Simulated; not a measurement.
# Relaxing twisted h-AlN/h-SiC alternating trilayer, 46.83° (114 atoms), part 2 of 2

Aim: bring twisted h-AlN/h-SiC alternating trilayer, 46.83° (114 atoms) to a nearby minimum of the energy and see what moves.

Kohn-Sham DFT, PBE+D3(BJ), PAW (set soft_2), plane waves.

The cell: 38 Al, 38 N, 19 Si and 19 C. Only the Γ point is sampled, in a cell whose shortest periodic width is 12 Å.

So far. Step 3 (Relaxation): The relaxation changed the energy by -60.5 meV/atom, and atoms moved by 0.48 Å r.m.s., 1.00 Å at most.

**5. Single point at the relaxed geometry**

The electronic structure is read at the final geometry, in a run of its own.

Contents of input.yaml:

```yaml
crystal:
  lattice:
    - [13.578, 0.0, 0.0]
    - [-6.789, 11.75889, 0.0]
    - [0.0, 0.0, 20.35]
  atoms:
    - { symbol: Al, position: [0.17204, 0.77461, 0.37678] }
    - { symbol: "N", position: [0.18669, 0.65144, 0.36339] }
    - { symbol: Al, position: [0.27416, 0.03635, 0.34394] }
    - { symbol: "N", position: [0.28877, 0.9116, 0.34914] }
    [... 104 atom lines left out ...]
    - { symbol: Al, position: [0.0093, 0.85659, 0.64017] }
    - { symbol: "N", position: [0.02891, 0.74041, 0.66557] }
    - { symbol: Al, position: [0.96824, 0.24295, 0.61236] }
    - { symbol: "N", position: [0.98061, 0.10935, 0.60813] }
    - { symbol: Al, position: [0.07892, 0.50068, 0.65007] }
    - { symbol: "N", position: [0.10891, 0.38209, 0.62874] }
kpoints:
  mp_grid: { grid: [1, 1, 1] }
hamiltonian:
  xc: pbe
  dispersion: d3bj
scf:
  occupations: { method: fixed }
output:
  forces: true
  populations: intrinsic
  dos:
    method: { smearing: { sigma: 0.08 } }
    de: 0.1
    projected:
      site_lists:
        Al: [Al]
        C: [C]
        "N": ["N"]
        Si: [Si]
        layer_1: [0, 1, 2, 3, 4, 5, 6, 7, 8, 9, 10, 11, 12, 13, 14, 15, 16, 17, 18, 19, 20, 21, 22, 23, 24, 25, 26, 27, 28, 29, 30, 31, 32, 33, 34, 35, 36, 37]
        layer_2: [38, 39, 40, 41, 42, 43, 44, 45, 46, 47, 48, 49, 50, 51, 52, 53, 54, 55, 56, 57, 58, 59, 60, 61, 62, 63, 64, 65, 66, 67, 68, 69, 70, 71, 72, 73, 74, 75]
        layer_3: [76, 77, 78, 79, 80, 81, 82, 83, 84, 85, 86, 87, 88, 89, 90, 91, 92, 93, 94, 95, 96, 97, 98, 99, 100, 101, 102, 103, 104, 105, 106, 107, 108, 109, 110, 111, 112, 113]
  eigenvalues: true
  write_density: true
  write_potential: true
  volumetric_format: npy
```

Launch:

```bash
> dft run input.yaml --threads 4 --pin off --max-ram 8192MiB --backend cpu --events-out ev --progress --plain --runs-dir out
```

Run time: 62 s. Hardware: 4 threads of Arm Neoverse V1, shared host; peak memory 3.6 GiB; 4 min of CPU time.

The program notes that the exchange-correlation potential is rough where the density is thin.

Read from the output:

```
free energy                                      : -51944.7597 eV
free energy per atom                             : -455.6558 eV/atom
SCF cycles                                       : 9
r.m.s. force component                           : 0.00865 eV/Å
longest force                                    : 0.03846 eV/Å
Fermi energy                                     : -0.05264 eV
gap (highest filled to lowest empty level) : 2.055 eV
potential in mid-vacuum, over the Fermi level    : 5.007 eV
potential 4.5 Å over the upper face              : 4.995 eV
potential 4.5 Å under the lower face             : 5.019 eV
```

Intrinsic-atomic-orbital charges by element and coordination:

| element | coordination | atoms | mean charge (e) | spread | least | most |
| --- | --- | --- | --- | --- | --- | --- |
| Al | all | 38 | 1.12 | 0.0149 | 1.08 | 1.15 |
| Al | 3 | 33 | 1.12 | 0.0146 | 1.08 | 1.15 |
| Al | 4 | 5 | 1.11 | 0.004 | 1.10 | 1.11 |
| C | all | 19 | -1.05 | 0.0548 | -1.17 | -0.992 |
| C | 3 | 14 | -1.03 | 0.0217 | -1.06 | -0.992 |
| C | 4 | 5 | -1.14 | 0.0276 | -1.17 | -1.10 |
| N | all | 38 | -1.12 | 0.0221 | -1.15 | -1.07 |
| N | 3 | 30 | -1.13 | 0.0068 | -1.15 | -1.12 |
| N | 4 | 8 | -1.08 | 0.0082 | -1.10 | -1.07 |
| Si | all | 19 | 1.06 | 0.0607 | 0.983 | 1.15 |
| Si | 3 | 11 | 1.01 | 0.0173 | 0.983 | 1.04 |
| Si | 4 | 8 | 1.13 | 0.017 | 1.09 | 1.15 |

By region:

| region | atoms | mean length of the force (eV/Å) | net charge (e) |
| --- | --- | --- | --- |
| layer 1 | 38 | 0.015 | -0.07 |
| layer 2 | 38 | 0.014 | 0.06 |
| layer 3 | 38 | 0.01 | 0.01 |

Density of states as counts of states in windows of 1 eV (from the Fermi level), total and the larger projections:

| from (eV) | to (eV) | total | N p | layer 3 | layer 2 | layer 1 | Al p | C p |
| --- | --- | --- | --- | --- | --- | --- | --- | --- |
| -17 | -16 | 0.0 | 0.0 | 0.0 | 0.0 | 0.0 | 0.0 | 0.0 |
| -16 | -15 | 11.6 | 0.1 | 4.6 | 2.2 | 4.8 | 1.9 | 0.2 |
| -15 | -14 | 7.9 | 0.1 | 4.0 | 0.7 | 3.1 | 1.2 | 0.1 |
| -14 | -13 | 43.2 | 0.3 | 21.3 | 2.3 | 19.4 | 9.4 | 0.1 |
| -13 | -12 | 27.3 | 0.1 | 7.2 | 10.1 | 9.9 | 4.6 | 0.5 |
| -12 | -11 | 12.6 | 0.1 | 0.5 | 11.6 | 0.5 | 0.4 | 0.6 |
| -11 | -10 | 11.4 | 0.1 | 0.3 | 10.7 | 0.3 | 0.2 | 0.4 |
| -10 | -8 | 0.0 | 0.0 | 0.0 | 0.0 | 0.0 | 0.0 | 0.0 |
| -8 | -7 | 22.9 | 1.9 | 1.5 | 19.7 | 1.5 | 0.4 | 9.6 |
| -7 | -6 | 3.4 | 1.1 | 0.9 | 1.8 | 0.7 | 0.2 | 0.9 |
| -6 | -5 | 41.4 | 21.8 | 16.7 | 8.9 | 15.6 | 3.9 | 4.3 |
| -5 | -4 | 42.2 | 16.3 | 11.4 | 18.0 | 12.5 | 3.4 | 9.7 |
| -4 | -3 | 59.0 | 31.6 | 21.5 | 16.1 | 20.9 | 6.1 | 9.5 |
| -3 | -2 | 67.6 | 37.6 | 23.6 | 19.6 | 23.7 | 8.4 | 13.3 |
| -2 | -1 | 67.7 | 44.7 | 26.6 | 14.3 | 25.5 | 6.9 | 11.0 |
| -1 | 0 | 37.1 | 20.0 | 10.1 | 14.1 | 11.9 | 1.7 | 12.3 |
| 0 | 1 | 0.5 | 0.2 | 0.1 | 0.3 | 0.1 | 0.0 | 0.3 |
| 1 | 2 | 0.8 | 0.1 | 0.1 | 0.5 | 0.1 | 0.1 | 0.1 |
| 2 | 3 | 15.2 | 1.0 | 2.1 | 9.5 | 2.4 | 1.7 | 2.3 |
| 3 | 4 | 28.5 | 2.2 | 7.0 | 10.1 | 7.1 | 6.2 | 2.1 |
| 4 | 5 | 53.7 | 4.6 | 16.8 | 11.5 | 16.6 | 21.6 | 3.0 |

The curve was stored every 0.10 eV, coarse against its broadening of 0.08 eV, so these counts are rough.

With fixed occupations the program's Fermi level is the highest filled level; weight inside the gap is the broadening of levels at its edges.

The levels nearest the highest filled one (over half full), pooled over k-points and spins:

| level less the highest filled one (eV) | occupation |
| --- | --- |
| -0.245 | 2 |
| -0.236 | 2 |
| -0.148 | 2 |
| -0.136 | 2 |
| -0.125 | 2 |
| 0 | 2 |
| 2.06 | 0 |
| 2.20 | 0 |
| 2.27 | 0 |
| 2.36 | 0 |
| 2.41 | 0 |
| 2.61 | 0 |

Planar average of the electrostatic potential energy along the normal, with the Fermi level as zero, after a running mean with a triangular window 4 Å wide at its base:

| height (Å) | potential energy (eV) |
| --- | --- |
| 0.0 | 5.01 |
| 0.6 | 5.01 |
| 1.1 | 5.02 |
| 1.7 | 5.02 |
| 2.3 | 5.02 |
| 2.8 | 5.02 |
| 3.5 | 4.99 |
| 4.1 | 4.83 |
| 4.7 | 4.26 |
| 5.2 | 2.94 |
| 5.8 | 0.84 |
| 6.4 | -1.46 |
| 6.9 | -3.06 |
| 7.5 | -3.43 |
| 8.1 | -3.23 |
| 8.6 | -3.54 |
| 9.2 | -4.77 |
| 9.8 | -6.15 |
| 10.5 | -6.16 |
| 11.0 | -4.68 |
| 11.6 | -3.26 |
| 12.2 | -2.87 |
| 12.7 | -3.29 |
| 13.3 | -3.37 |
| 13.8 | -2.15 |
| 14.4 | 0.11 |
| 15.0 | 2.39 |
| 15.5 | 3.98 |
| 16.1 | 4.72 |
| 16.7 | 4.93 |
| 17.4 | 4.98 |
| 17.9 | 4.99 |
| 18.5 | 5.00 |
| 19.1 | 5.00 |
| 19.6 | 5.00 |
| 20.2 | 5.01 |

Valence density in the ca plane at fractional y = 0.008, with atoms of N and Al and Si and C within 0.2 Å of it. It is the smooth field of the valence electrons, not physical close to the nuclei.

Values in e/Å³, 13 rows by 16 columns, each cell a mean:
```
0.0 0.0 0.1 0.1 0.1 0.3 0.2 0.1 0.2 0.1 0.0 0.0 0.0 0.0 0.0 0.0
0.0 0.0 0.1 0.1 0.5 1.5 0.5 0.1 0.2 0.1 0.0 0.0 0.0 0.0 0.0 0.0
0.0 0.0 0.3 0.8 0.4 0.8 0.2 0.1 0.4 0.3 0.0 0.0 0.0 0.0 0.0 0.0
0.0 0.0 0.7 2.4 0.5 0.3 0.1 0.1 0.6 0.6 0.0 0.0 0.0 0.0 0.0 0.0
0.0 0.0 0.2 0.3 0.1 0.3 0.1 0.1 0.2 0.2 0.0 0.0 0.0 0.0 0.0 0.0
0.0 0.1 0.4 0.1 0.1 0.3 0.2 0.1 1.1 0.5 0.0 0.0 0.0 0.0 0.0 0.0
0.0 0.2 0.6 0.2 0.2 0.7 0.3 0.1 0.9 0.4 0.0 0.0 0.0 0.0 0.0 0.0
0.0 0.0 0.1 0.1 0.1 0.3 0.1 0.0 0.1 0.1 0.0 0.0 0.0 0.0 0.0 0.0
0.0 0.0 0.2 0.2 0.1 0.4 0.5 0.2 0.1 0.1 0.0 0.0 0.0 0.0 0.0 0.0
0.0 0.0 0.1 0.1 0.1 0.7 1.3 0.3 0.1 0.1 0.0 0.0 0.0 0.0 0.0 0.0
0.0 0.0 0.6 1.0 0.1 0.3 0.5 0.6 1.4 0.2 0.0 0.0 0.0 0.0 0.0 0.0
0.0 0.0 1.0 1.9 0.2 0.2 0.2 0.8 1.9 0.2 0.0 0.0 0.0 0.0 0.0 0.0
0.0 0.0 0.1 0.2 0.1 0.1 0.1 0.1 0.1 0.0 0.0 0.0 0.0 0.0 0.0 0.0
```
Columns run along c (16.0 Å, from fractional 0.21 to 1.00 of the cell), rows up along a (13.6 Å). Atoms in or near the plane, at fractional coordinates: N at (0.36, 0.14), N at (0.37, 0.73), Al at (0.37, 0.87), Si at (0.52, 0.13), C at (0.48, 0.87), Al at (0.62, 0.28), N at (0.62, 0.13).

Electrostatic potential energy in the ca plane at fractional y = 0.008, with atoms of N and Al and Si and C within 0.2 Å of it. With pseudopotentials it is smooth inside the atoms' cores, unlike the true potential.

Ten even steps from '0' (-32 eV) to '9' (5 eV), each cell a mean:
```
99999999999999999999888899999999998889999999
99999999999999999986545788778899876557899999
99999999999999999864664574003899864444789999
99999999999999999864554574004899864445899999
99999999999999999987656775568999987778999999
99999999999999999995115620026899999767999999
99999999999999999983003610006899998657899999
99999999999999999887668863368999986556899999
99999999999999999888899988889999987557899999
99999999999999999999999998888899998778999999
99999999999999999888999998655789996227999999
99999999999999999766789998645789997227999999
99999999999999998755578998767899998889999999
99999999999999998866789999888999999999999999
99999999999999999988899999888999998899999999
99999999999999999988899998877899866678999999
99999999999999998655568999862368645547899999
99999999999999987446547999830037546546899999
99999999999999998644468999974468754568999999
99999999999999999975469999862125753479999999
99999999999999999960008999730002610049999999
99999999999999999983138999851014753479999999
99999999999999999999888999987778898999999999
99999999999999999999988999999999999999999999
```
Columns run along c (16.0 Å, from fractional 0.00 to 0.79 of the cell; values clipped at the 3rd and 97th percentile), rows up along a (13.6 Å). Atoms in or near the plane, at fractional coordinates: N at (0.36, 0.14), N at (0.37, 0.73), Al at (0.37, 0.87), Si at (0.52, 0.13), C at (0.48, 0.87), Al at (0.62, 0.28), N at (0.62, 0.13).

Mean intrinsic-atomic-orbital charges: Al +1.12, C -1.05, N -1.12, Si +1.06 e. The potential stands 4.99 eV above the highest filled level over the upper face and 5.02 eV under the lower one, a reading of the ionisation potential at this level on the run's k-points, but a rough one: there is no dipole correction, and the values are taken inside the vacuum, not at the faces.

Local excerpt of 14 atoms (numbers count through the whole input) about Al111, which has 4 bonded neighbours where the commonest count for Al is 3; x, y, z are measured from there.

| atom | x | y | z | distance (Å) | bonds | intrinsic-atomic-orbital charge (e) |
| --- | --- | --- | --- | --- | --- | --- |
| Al111 | 0.00 | 0.00 | 0.00 | 0.00 | 4 | 1.10 |
| N106 | -1.72 | -0.33 | 0.52 | 1.82 | 3 | -1.13 |
| N112 | 1.07 | -1.57 | -0.09 | 1.91 | 4 | -1.09 |
| N114 | 0.97 | 1.64 | 0.33 | 1.93 | 4 | -1.08 |
| C66 | 0.49 | 0.42 | -2.06 | 2.16 | 4 | -1.10 |
| Si65 | 1.21 | -1.30 | -1.95 | 2.64 | 4 | 1.14 |
| Si63 | 1.51 | 1.91 | -1.50 | 2.86 | 4 | 1.09 |
| Si73 | -1.18 | 0.71 | -2.63 | 2.97 | 3 | 1.03 |
| Al105 | -2.81 | 1.10 | 0.73 | 3.11 | 3 | 1.11 |
| Al113 | -0.25 | 3.03 | 0.77 | 3.14 | 3 | 1.12 |
| Al81 | 2.95 | -1.27 | 0.08 | 3.22 | 4 | 1.10 |
| Al95 | -2.47 | -2.00 | 0.52 | 3.23 | 3 | 1.13 |
| Al103 | 0.34 | -3.25 | 0.38 | 3.29 | 3 | 1.15 |
| Al83 | 2.75 | 1.69 | 0.93 | 3.36 | 3 | 1.13 |

The column of bonds counts only the pairs Al-N within 2.33 Å, Al-C within 2.21 Å, N-Si within 2.22 Å, C-Si within 2.27 Å; other neighbours, such as metal atoms beside each other in a compound, aren't counted, and periodic images can show an atom twice.

**6. Outcome**

```json
{"energy change in the relaxation": "-60.53 meV/atom", "r.m.s. displacement": "0.48 Å", "largest displacement": "0.998 Å", "free energy per atom": "-455.6558 eV/atom", "r.m.s. force component": "0.00865 eV/Å", "gap (highest filled to lowest empty level)": "2.055 eV", "potential in mid-vacuum, over the Fermi level": "5.007 eV", "wall time of the 3 DFT runs": "9.7 min"}
```

**Reading.** Relaxation lowers the energy by 60.5 meV/atom and moves atoms by 0.48 Å r.m.s.; the r.m.s. force component goes from 0.34 to 0.0086 eV/Å, and the gap from 1.97 to 2.06 eV. By the final cutoffs 0 of 171 bonded pairs parted and 13 joined. From the first step to the last the energy fell by 6.900 eV, and the largest move was 1.00 Å (N112, with 1 other atom within 2 % of it). The Al-N bonds go from 1.799 Å (spread 0.014) to 1.835 Å (spread 0.038). With the cutoffs above, 87 % of Al atoms have 3, 74 % of C atoms have 3, 79 % of N atoms have 3 and 58 % of Si atoms have 3 bonded neighbours. Between filled and empty levels lie 2.06 eV at Γ alone; the mesh holds the band edges only if they fold onto it, so the gap at this level can be narrower or closed, while semilocal functionals tend to narrow gaps against experiment. The potential stands 4.99 eV above the highest filled level over the upper face and 5.02 eV under the lower one, a reading of the ionisation potential at this level on the run's k-points, but a rough one: there is no dipole correction, and the values are taken inside the vacuum, not at the faces.

[Logs are printed without paths, hosts, clocks, repeated set-up lines and the standing remarks that a program may print on its own settings, such as how far it seeks lower states.]

[Hosts, paths, dates, database ids (printed as entryN), source tags and the programs' standing remarks are cut or masked in the printed files.]
